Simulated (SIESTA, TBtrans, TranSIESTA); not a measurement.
# Green-function transport: 7 atomic layers of CdS(001), S-terminated, between Al(100) leads (relaxed at zero bias, lead layers held)

Which level of theory is enough for the transmission of 7 atomic layers of CdS(001), S-terminated, between Al(100) leads (relaxed at zero bias, lead layers held)? The current runs along the third cell vector; the first and last atoms are layers of the leads.

Main program and level: SIESTA 5.4.2, TranSIESTA 5.4.2 and TBtrans 5.4.2; PBE, numerical atomic orbitals (DZP), PseudoDojo norm-conserving files converted to PSML; other levels are named step by step, in the first sound run; inputs show where later runs differ.

## (1) Starting point

The cell holds 33 atoms: 26 Al, 4 S and 3 Cd. Its edges and angles: a = 4.040 Å, b = 4.040 Å, c = 35.818 Å, α = 90.0°, β = 90.0°, γ = 90.0°. Regions: left electrode layer, 8 atoms (8 Al); scattering region, 17 atoms (10 Al, 4 S and 3 Cd); right electrode layer, 8 atoms (8 Al). The structure's axis is c.

## (2) Relaxation with the leads held

Contact distances set the coupling to the leads, so they are relaxed before any transport step; the lead layers are held so that they stay copies of the electrode cell.

RELAX.fdf reads:

```
SystemLabel RELAX
NumberOfAtoms 33
NumberOfSpecies 3
%block ChemicalSpeciesLabel
  1 13 Al
  2 16 S
  3 48 Cd
%endblock ChemicalSpeciesLabel
LatticeConstant 1.0 Ang
%block LatticeVectors
  4.040000 0.000000 0.000000
  0.000000 4.040000 0.000000
  0.000000 0.000000 35.818251
%endblock LatticeVectors
AtomicCoordinatesFormat Ang
%block AtomicCoordinatesAndAtomicSpecies
  0.000000 0.000000 1.010000 1
  2.020000 2.020000 1.010000 1
  2.020000 0.000000 3.030000 1
  0.000000 2.020000 3.030000 1
  0.000000 0.000000 5.050000 1
  2.020000 2.020000 5.050000 1
  2.020000 0.000000 7.070000 1
  0.000000 2.020000 7.070000 1
  0.000000 0.000000 9.090000 1
  2.020000 2.020000 9.090000 1
  2.020000 0.000000 11.110000 1
  0.000000 2.020000 11.110000 1
  0.000000 0.000000 12.291186 2
  2.020000 0.000000 13.827166 3
  2.020000 2.020000 15.363146 2
  0.000000 2.020000 16.899125 3
  0.000000 0.000000 18.435105 2
  2.020000 0.000000 19.971085 3
  2.020000 2.020000 21.507065 2
  2.020000 0.000000 22.688251 1
  0.000000 2.020000 22.688251 1
  0.000000 0.000000 24.708251 1
  2.020000 2.020000 24.708251 1
  2.020000 0.000000 26.728251 1
  0.000000 2.020000 26.728251 1
  0.000000 0.000000 28.748251 1
  2.020000 2.020000 28.748251 1
  2.020000 0.000000 30.768251 1
  0.000000 2.020000 30.768251 1
  0.000000 0.000000 32.788251 1
  2.020000 2.020000 32.788251 1
  2.020000 0.000000 34.808251 1
  0.000000 2.020000 34.808251 1
%endblock AtomicCoordinatesAndAtomicSpecies
XC.Functional GGA
XC.Authors PBE
PAO.BasisSize DZP
PAO.EnergyShift 0.01 Ry
PAO.SplitNorm 0.15
Mesh.Cutoff 250 Ry
ElectronicTemperature 800 K
Spin non-polarized
MaxSCFIterations 70
SCF.MustConverge true
SCF.DM.Tolerance 0.001
SCF.H.Tolerance 0.01 eV
SCF.Mixer.Method Pulay
SCF.Mixer.Weight 0.05
SCF.Mixer.History 10
WriteMullikenPop 1
%block kgrid.MonkhorstPack
  4 0 0 0.0
  0 4 0 0.0
  0 0 1 0.0
%endblock kgrid.MonkhorstPack
Diag.ParallelOverK true
MD.TypeOfRun Broyden
MD.Steps 16
MD.MaxForceTol 0.08 eV/Ang
MD.MaxDispl 0.15 Ang
Geometry.Must.Converge false
WriteForces true
WriteMDXmol true
%block Geometry.Constraints
  atom [1 -- 8]
  atom [26 -- 33]
%endblock Geometry.Constraints
```

Run with:

```console
$ OMP_NUM_THREADS=1 mpirun -n 4 siesta RELAX.fdf > relax.out
```

Output:

```text
[set-up: chosen lines alone; mixer, timer, moment and ruler lines and repeats of a warning are left out throughout]
                           *  WELCOME TO SIESTA  *
reinit: Reading from file RELAX.fdf
reinit: System Label: RELAX
Semicore shell(s) with  8 electrons included in the valence for Cd
%block PAO.Basis                 # Define Basis set
# WARNING: This information might be incomplete!
Al                    2                    # Species label, number of l-shells
 n=3   0   2                         # n, l, Nzeta
   6.130      4.449
   1.000      1.000
 n=3   1   2 P   1                   # n, l, Nzeta, Polarization, NzetaPol
   7.969      5.883
   1.000      1.000
S                     2                    # Species label, number of l-shells
 n=3   0   2                         # n, l, Nzeta
   4.449      3.085
   1.000      1.000
 n=3   1   2 P   1                   # n, l, Nzeta, Polarization, NzetaPol
   5.501      3.851
   1.000      1.000
Cd                    5                    # Species label, number of l-shells
 n=4   0   1                         # n, l, Nzeta
   2.393
   1.000
 n=5   0   2                         # n, l, Nzeta
   6.588      4.810
   1.000      1.000
 n=4   1   1                         # n, l, Nzeta
   2.689
   1.000
 n=5   1   1                         # n, l, Nzeta
   6.588
   1.000
 n=4   2   2                         # n, l, Nzeta
   3.960      2.575
   1.000      1.000
%endblock PAO.Basis
siesta: System type = bulk
initatomlists: Number of atoms, orbitals, and projectors:     33   447   594
redata: Spin configuration                          = none
redata: Mesh Cutoff                                 =   250.0000 Ry
redata: Max. number of SCF Iter                     =       70
Total number of electrons:   162.000000
siesta: k-grid: Number of k-points = 11
  [ 1 -- 8 ]
  [ 26 -- 33 ]
                        Begin Broyden opt. move =      0
Attempting to read DM from file... Failed...
InitMesh: MESH = 40 x 40 x 360 = 576000
InitMesh: Mesh cutoff (required, used) =   250.000   270.931 Ry
[...]
iscf     Eharris(eV)        E_KS(eV)     FreeEng(eV)     dDmax    Ef(eV) dHmax(eV)
   scf:    1   -16467.006244   -16951.403322   -16951.614353  1.648315 -4.370078 95.990701
   scf:    2    -6876.876260   -14154.770000   -14154.969201  1.512292 -3.731683356.977910
   scf:    3   -16546.024494   -17110.830118   -17111.033706  1.472224 -4.058687 40.994978
   scf:    4   -17151.766479   -17137.498501   -17137.708985  0.055038 -3.957560 20.443413
   scf:    5   -17122.770894   -17138.782546   -17139.007439  0.175276 -3.846427 16.691505
   scf:    6   -17131.289003   -17142.285214   -17142.501483  0.136126 -3.936202 14.444696
   scf:    7   -17139.777856   -17144.380257   -17144.604748  0.096497 -3.895347  8.223938
   scf:    8   -17077.330306   -17119.787124   -17120.005794  0.180042 -3.853063 32.272395
   scf:    9   -17147.511630   -17135.304070   -17135.529687  0.078669 -3.885101 20.702489
   scf:   10   -17147.822687   -17146.284506   -17146.509733  0.119644 -3.952332  1.556005
   scf:   11   -17145.947564   -17146.142240   -17146.367913  0.005615 -3.951605  2.702445
   scf:   12   -17146.297641   -17146.352929   -17146.576311  0.026829 -3.976074  0.488017
[... 190 or more further cycles, with the geometry moves between them ...]
   scf:    3   -21737.994327   -17110.006848   -17110.204902 14.132412 -3.912484 42.218070
   scf:    4   -17155.041435   -17139.391465   -17139.581778  0.063677 -3.969639 21.002429
   scf:    5   -17147.159674   -17143.697156   -17143.890192  0.007585 -3.974840 15.562384
   scf:    6   -17149.282777   -17146.870598   -17147.064414  0.017026 -3.989319  9.498123
   scf:    7   -17148.955353   -17148.051114   -17148.244870  0.013135 -4.002022  5.837806
   scf:    8   -17149.023693   -17148.684551   -17148.877859  0.014834 -4.016723  2.085697
   scf:    9   -17148.810640   -17148.771467   -17148.964456  0.006096 -4.024107  0.593765
mix: Pulay -- inversion failed, > SVD [rank/size] 3 / 8
   scf:   10   -17148.780666   -17148.776835   -17148.969765  0.000780 -4.025033  0.325040
   scf:   11   -17148.779357   -17148.778252   -17148.971166  0.000445 -4.025577  0.203829
   scf:   12   -17148.778551   -17148.779109   -17148.972083  0.001747 -4.027090  0.062050
   scf:   13   -17148.779242   -17148.779206   -17148.972164  0.000119 -4.026979  0.022060
   scf:   14   -17148.779263   -17148.779237   -17148.972174  0.000100 -4.027088  0.008873
SCF Convergence by DM+H criterion
max |DM_out - DM_in|         :     0.0001004591
max |H_out - H_in|      (eV) :     0.0088732339
SCF cycle converged after 14 iterations
[...]
siesta: E_KS(eV) =           -17148.7792
[...]
Max    0.063680    constrained
[...]
outcoor: Relaxed atomic coordinates (Ang):
[...]
siesta: Final energy (eV):
siesta:  Band Struct. =   -3278.839236
siesta:       Kinetic =    6069.243023
siesta:       Hartree =   32797.210788
siesta:         Edftu =       0.000000
siesta:       Eso     =       0.000000
siesta:    Ext. field =       0.000000
siesta:         Exch. =   -2847.037488
siesta:         Corr. =    -250.585951
siesta:     Bulk bias =       0.000000
siesta:   Exch.-corr. =   -3097.623439
siesta:  Ion-electron =  -72112.381302
siesta:       Ion-ion =   19194.771693
siesta:       Ekinion =       0.000000
siesta: D3 dispersion =       0.000000
siesta:         Total =  -17148.779237
siesta:         Fermi =      -4.027088
[...]
WARNING: BASIS_ENTHALPY and BASIS_HARRIS_ENTHALPY files are deprecated. They will be removed in future releases.
[...]
Job completed
Job completed
```

Run time: 16 min. Hardware: 4 MPI ranks of Arm Neoverse V2, shared host; peak memory 1.6 GiB.

Relaxation path:

```
step  energy less that of the first step (eV)
   1                                   0.0000
   2                                  -0.7292
   3                                  -2.1275
   4                                  -2.1449
   5                                  -2.3349
   6                                  -2.3623
   7                                  -2.3850
   8                                  -2.3959
   9                                  -2.4042
  10                                  -2.4045
  11                                  -2.4139
```

The atoms that moved most (Å):

```
atom     dx     dy      dz  length
Al20  0.000  0.000   0.443   0.443
Al11  0.000  0.000  -0.394   0.394
Al21  0.000  0.000   0.269   0.269
Al23  0.000  0.000   0.253   0.253
 S13  0.000  0.000   0.240   0.240
Al12  0.000  0.000  -0.240   0.240
Cd14  0.000  0.000   0.230   0.230
Cd18  0.000  0.000  -0.220   0.220
```

The relaxed structure:

```cif
data_structure
_symmetry_space_group_name_H-M 'P 1'
_symmetry_Int_Tables_number 1
_cell_length_a 4.0400
_cell_length_b 4.0400
_cell_length_c 35.8183
_cell_angle_alpha 90.000
_cell_angle_beta 90.000
_cell_angle_gamma 90.000
_cell_volume 584.61
loop_
_atom_site_label
_atom_site_type_symbol
_atom_site_fract_x
_atom_site_fract_y
_atom_site_fract_z
_atom_site_occupancy
Al1 Al 0.00000 0.00000 0.02820 1
Al2 Al 0.50000 0.50000 0.02820 1
Al3 Al 0.50000 0.00000 0.08459 1
Al4 Al 0.00000 0.50000 0.08459 1
Al5 Al 0.00000 0.00000 0.14099 1
Al6 Al 0.50000 0.50000 0.14099 1
Al7 Al 0.50000 0.00000 0.19739 1
Al8 Al 0.00000 0.50000 0.19739 1
Al9 Al 0.00000 0.00000 0.24855 1
Al10 Al 0.50000 0.50000 0.25100 1
Al11 Al 0.50000 0.00000 0.29917 1
Al12 Al 0.00000 0.50000 0.30348 1
S13 S 0.00000 0.00000 0.34985 1
Cd14 Cd 0.50000 0.00000 0.39247 1
S15 S 0.50000 0.50000 0.43214 1
Cd16 Cd 0.00000 0.50000 0.47185 1
S17 S 0.00000 0.00000 0.51156 1
Cd18 Cd 0.50000 0.00000 0.55141 1
S19 S 0.50000 0.50000 0.59434 1
Al20 Al 0.50000 0.00000 0.64579 1
Al21 Al 0.00000 0.50000 0.64094 1
Al22 Al 0.00000 0.00000 0.69445 1
Al23 Al 0.50000 0.50000 0.69689 1
Al24 Al 0.50000 0.00000 0.74888 1
Al25 Al 0.00000 0.50000 0.74890 1
Al26 Al 0.00000 0.00000 0.80261 1
Al27 Al 0.50000 0.50000 0.80261 1
Al28 Al 0.50000 0.00000 0.85901 1
Al29 Al 0.00000 0.50000 0.85901 1
Al30 Al 0.00000 0.00000 0.91541 1
Al31 Al 0.50000 0.50000 0.91541 1
Al32 Al 0.50000 0.00000 0.97180 1
Al33 Al 0.00000 0.50000 0.97180 1
```

This step gave:

| Quantity | Value |
| --- | --- |
| free energy | -17148.9722 eV |
| Fermi energy | -4.027 eV |
| orbitals | 447 |
| largest force component on a free atom | 0.06368 eV/Å |
| geometry steps | 12 |

The path lists 11 of the run's 12 geometries; the energy of the last one is missing from the table. From the first geometry to the last the energy changes by -2.42 eV.

## (3) The electrode

This step: PBE, numerical atomic orbitals (DZP), PseudoDojo norm-conserving files converted to PSML; periodic bulk run (SIESTA 5.4.2).

System of this step: principal layer of the lead. The structure is cubic, space group Fm-3m (No. 225). Conventional cell: a = 4.040 Å, b = 4.040 Å, c = 4.040 Å, α = 90.00°, β = 90.00°, γ = 90.00°. Al has 12 Al at 2.86 Å nearest.

First the electrode alone: a periodic run of one principal layer, saved for the self-energies. Its Fermi level is the reference for all that follows.

ELEC.fdf reads:

```
SystemLabel ELEC
NumberOfAtoms 8
NumberOfSpecies 3
%block ChemicalSpeciesLabel
  1 13 Al
  2 16 S
  3 48 Cd
%endblock ChemicalSpeciesLabel
LatticeConstant 1.0 Ang
%block LatticeVectors
  4.040000 0.000000 0.000000
  0.000000 4.040000 0.000000
  0.000000 0.000000 8.080000
%endblock LatticeVectors
AtomicCoordinatesFormat Ang
%block AtomicCoordinatesAndAtomicSpecies
  0.000000 0.000000 1.010000 1
  2.020000 2.020000 1.010000 1
  2.020000 0.000000 3.030000 1
  0.000000 2.020000 3.030000 1
  0.000000 0.000000 5.050000 1
  2.020000 2.020000 5.050000 1
  2.020000 0.000000 7.070000 1
  0.000000 2.020000 7.070000 1
%endblock AtomicCoordinatesAndAtomicSpecies
XC.Functional GGA
XC.Authors PBE
PAO.BasisSize DZP
PAO.EnergyShift 0.01 Ry
PAO.SplitNorm 0.15
Mesh.Cutoff 250 Ry
ElectronicTemperature 300 K
Spin non-polarized
MaxSCFIterations 200
SCF.MustConverge true
SCF.DM.Tolerance 0.0001
SCF.H.Tolerance 0.001 eV
SCF.Mixer.Method Pulay
SCF.Mixer.Weight 0.05
SCF.Mixer.History 10
WriteMullikenPop 1
%block kgrid.MonkhorstPack
  6 0 0 0.0
  0 6 0 0.0
  0 0 12 0.0
%endblock kgrid.MonkhorstPack
Diag.ParallelOverK true
TS.HS.Save true
TS.DE.Save true
```

Run with:

```console
$ OMP_NUM_THREADS=1 mpirun -n 4 siesta ELEC.fdf > dzp.lead.out
```

Output:

```text
[set-up: chosen lines alone; mixer, timer, moment and ruler lines and repeats of a warning are left out throughout]
                           *  WELCOME TO SIESTA  *
reinit: Reading from file ELEC.fdf
reinit: System Label: ELEC
Semicore shell(s) with  8 electrons included in the valence for Cd
%block PAO.Basis                 # Define Basis set
# WARNING: This information might be incomplete!
Al                    2                    # Species label, number of l-shells
 n=3   0   2                         # n, l, Nzeta
   6.130      4.449
   1.000      1.000
 n=3   1   2 P   1                   # n, l, Nzeta, Polarization, NzetaPol
   7.969      5.883
   1.000      1.000
S                     2                    # Species label, number of l-shells
 n=3   0   2                         # n, l, Nzeta
   4.449      3.085
   1.000      1.000
 n=3   1   2 P   1                   # n, l, Nzeta, Polarization, NzetaPol
   5.501      3.851
   1.000      1.000
Cd                    5                    # Species label, number of l-shells
 n=4   0   1                         # n, l, Nzeta
   2.393
   1.000
 n=5   0   2                         # n, l, Nzeta
   6.588      4.810
   1.000      1.000
 n=4   1   1                         # n, l, Nzeta
   2.689
   1.000
 n=5   1   1                         # n, l, Nzeta
   6.588
   1.000
 n=4   2   2                         # n, l, Nzeta
   3.960      2.575
   1.000      1.000
%endblock PAO.Basis
siesta: System type = bulk
initatomlists: Number of atoms, orbitals, and projectors:      8   104   144
redata: Spin configuration                          = none
redata: Mesh Cutoff                                 =   250.0000 Ry
redata: Max. number of SCF Iter                     =      200
Total number of electrons:    24.000000
siesta: k-grid: Number of k-points = 240
Attempting to read DM from file... Failed...
InitMesh: MESH = 40 x 40 x 80 = 128000
InitMesh: Mesh cutoff (required, used) =   250.000   270.931 Ry
[...]
iscf     Eharris(eV)        E_KS(eV)     FreeEng(eV)     dDmax    Ef(eV) dHmax(eV)
   scf:    1     -481.147453     -503.927967     -503.934784  1.649032 -4.636095  0.067310
   scf:    2     -503.929776     -503.928872     -503.935675  0.001825 -4.638046  0.063763
   scf:    3     -503.944680     -503.936961     -503.943513  0.031350 -4.674438  0.000718
   scf:    4     -503.936961     -503.936961     -503.943513  0.000088 -4.674454  0.000393
SCF Convergence by DM+H criterion
max |DM_out - DM_in|         :     0.0000877021
max |H_out - H_in|      (eV) :     0.0003925627
SCF cycle converged after 4 iterations
[...]
siesta: E_KS(eV) =             -503.9370
[...]
Max    0.000000    constrained
[...]
siesta: Final energy (eV):
siesta:  Band Struct. =    -218.886643
siesta:       Kinetic =     184.733382
siesta:       Hartree =       0.758934
siesta:         Edftu =       0.000000
siesta:       Eso     =       0.000000
siesta:    Ext. field =       0.000000
siesta:         Exch. =    -201.165648
siesta:         Corr. =     -34.619771
siesta:     Bulk bias =       0.000000
siesta:   Exch.-corr. =    -235.785420
siesta:  Ion-electron =    -168.999287
siesta:       Ion-ion =    -284.644571
siesta:       Ekinion =       0.000000
siesta: D3 dispersion =       0.000000
siesta:         Total =    -503.936961
siesta:         Fermi =      -4.674454
[...]
WARNING: BASIS_ENTHALPY and BASIS_HARRIS_ENTHALPY files are deprecated. They will be removed in future releases.
[...]
Mulliken Atomic Populations:
Atom #   charge [q] valence [e]  Species
     1     0.000000    3.000000  Al
     2     0.000000    3.000000  Al
     3     0.000000    3.000000  Al
     4    -0.000000    3.000000  Al
     5     0.000000    3.000000  Al
     6    -0.000000    3.000000  Al
     7    -0.000000    3.000000  Al
     8    -0.000000    3.000000  Al
--------------------
 Total     0.000000
[...]
Job completed
Job completed
```

Run time: 14 s. Hardware: 4 MPI ranks; peak memory 0.9 GiB.

This step gave:

```
free energy                                    : -503.9435 eV
Fermi energy                                   : -4.674 eV
orbitals                                       : 104
largest coupling past the next principal layer : 0 eV
```

SIESTA lists orbital radii in bohr. The longest on the lead's atoms, 7.97 bohr, is 4.22 Å, so two such orbitals overlap up to 8.43 Å; the nearest atoms of layers two apart are 10.30 Å apart. The projectors of the pseudopotentials let the Hamiltonian reach a little farther than the overlap.

The open system couples each principal layer to its neighbours alone. The stored Hamiltonian has no element past the next layer.

(Continued in part 2 of 4.)

[Logs are printed without paths, hosts, clocks, repeated set-up lines and the standing remarks that a program may print on its own settings, such as how far it seeks lower states.]

[Hosts, paths, dates, database ids (printed as entryN), source tags and the programs' standing remarks are cut or masked in the printed files.]

[The hand estimate by Mott's formula is printed only where it lies within 25 % of the full integral.]
